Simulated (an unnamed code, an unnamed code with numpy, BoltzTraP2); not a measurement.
## Sr2SO (invented, alpha-NaFeO2 type): |S| of electrons against n = N_ionised, fitted and tested on a withheld row

System: Sr2SO (invented, alpha-NaFeO2 type), 1 O, 1 S and 2 Sr in the cell, space group R-3m. Cell as run: a = 6.951, b = 6.951, c = 6.951 Å, angles 33.1, 33.1, 33.1°, 4 atoms. From the study “What limits the mobility in Sr2SO (invented, alpha-NaFeO2 type)”.

Method: DFT PBE, scalar-relativistic, plane waves, PAW (unnamed code). Settings shared by all rows: cutoff 420 eV. The relaxation-time mobilities include in-scattering, computed again from the inputs after a first pass without it. The continuum model cannot tell whether a carrier traps itself on a few atoms, as holes do in many halides and oxides. Two models stand side by side: the polaron model dresses the carrier and counts polar modes alone, while the relaxation-time model keeps the bare mass and adds acoustic and impurity scattering, so their mobilities need not agree. Hellwarth's formula also reads low where kT is well under the phonon energy, by about 3kT/2ħω. These are closed-form models on parabolic, isotropic bands, good for trends.

Parabolic valleys; elastic rates added, polar scattering with in-scattering (Rode's ladder).

Results; the value marked ? is withheld:

```
n = N_ionised (cm⁻³)  |S| of electrons (μV/K)
            1.000e15                     1061
            1.000e16                        ?
            1.000e17                      666
            1.000e18                      471
            1.000e19                      282
            1.000e20                      126
```

**Question.** Choose a law, fit it, and give the withheld |S| of electrons (n = N_ionised = 1.000e16 cm⁻³).

**Law.** For a non-degenerate semiconductor the Seebeck coefficient moves by (k/e) ln 10 = 198 μV/K for each decade of carriers, a straight line in log10 n. Only rows with |S| over 200 μV/K (a picked bound, near the onset of degeneracy) and past any maximum of |S| are used. In symbols, S = c0 + c1 log10 n, with |S| of electrons in μV/K.

**Fit.** Least squares on 4 rows: the means are 17.25 for log10 n and 620 for the value; the sums about the means are Sxx = 8.75 and Sxy = -1707. So c1 = Sxy/Sxx = -195.09 and c0 = 620 − c1 × 17.25 = 3985.23.

```
n = N_ionised (cm⁻³)  log10 n  computed     fit  computed − fit
            1.000e15       15      1061  1058.9             2.1
            1.000e17       17       666   668.7            -2.7
            1.000e18       18       471   473.6            -2.6
            1.000e19       19       282   278.5             3.5
```

The slope is -195 μV/K a decade, 98 % of the non-degenerate 198.

**Prediction.** At n = N_ionised = 1.000e16 cm⁻³, log10 n = 16, so the law predicts 863.8 μV/K. The computed value is 863 μV/K, 0.8 below the prediction (0.1 % of it). The row lies between fitted rows, so this is an interpolation. The miss is smaller than the rms residual of the fit, 2.8.

Measured cost of this study's runs, whether or not they are used above (Sr2SO, 4 atoms), all on 2 threads of Arm Neoverse V2, shared host:

| program | run | level | k-mesh | cutoff | dense mesh | runs | wall time |
| --- | --- | --- | --- | --- | --- | --- | --- |
| unnamed code | SCF | PBE | 6×6×6 | 420 eV | – | 1 | 1.4 s |
| unnamed code | cell relaxation | PBE | 6×6×6 | 420 eV | – | 1 | 6.1 s |
| unnamed code | cell relaxation | PBE | 9×9×9 | 420 eV | – | 2 | 7.8 to 18 s each |
| unnamed code | SCF | PBE | 9×9×9 | 420 eV | – | 1 | 3.4 s |
| unnamed code | SCF, dense-mesh levels and bands, from a saved state | PBE | 9×9×9 | 420 eV | 18×18×18 | 1 | 22 s |
| unnamed code | SCF and states at listed k-points, from a saved state | PBE | 9×9×9 | 420 eV | – | 1 | 9 s |
| BoltzTraP2 | BoltzTraP2 interpolation and integration | PBE | – | – | 18×18×18 | 1 | 5.4 s |
| unnamed code | relaxation of atoms and states at listed k-points | PBE | 6×6×6 | 420 eV | – | 6 | 5.3 to 13 s each |
| unnamed code | SCF | PBE, spin-orbit | 6×6×6 | 420 eV | – | 1 | 12 s |
| unnamed code | DFPT phonons | PBE | 9×9×9 | 420 eV | – | 1 | 4.2 min |
| unnamed code | SCF | PBE, spin-orbit | 9×9×9 | 420 eV | – | 1 | 26 s |
| unnamed code | SCF, dense-mesh levels and bands, from a saved state | PBE, spin-orbit | 9×9×9 | 420 eV | 18×18×18 | 1 | 4.9 min |
| unnamed code | SCF and states at listed k-points, from a saved state | PBE, spin-orbit | 9×9×9 | 420 eV | – | 1 | 2 min |
| BoltzTraP2 | BoltzTraP2 interpolation and integration | PBE, spin-orbit | – | – | 18×18×18 | 1 | 8.1 s |

[Launcher and loader lines and one remark on files are left out of these logs.]

[Logs are printed without paths, hosts, clocks, repeated set-up lines and the standing remarks that a program may print on its own settings, such as how far it seeks lower states.]

[Hosts, paths, dates, database ids (printed as entryN), source tags and the programs' standing remarks are cut or masked in the printed files.]
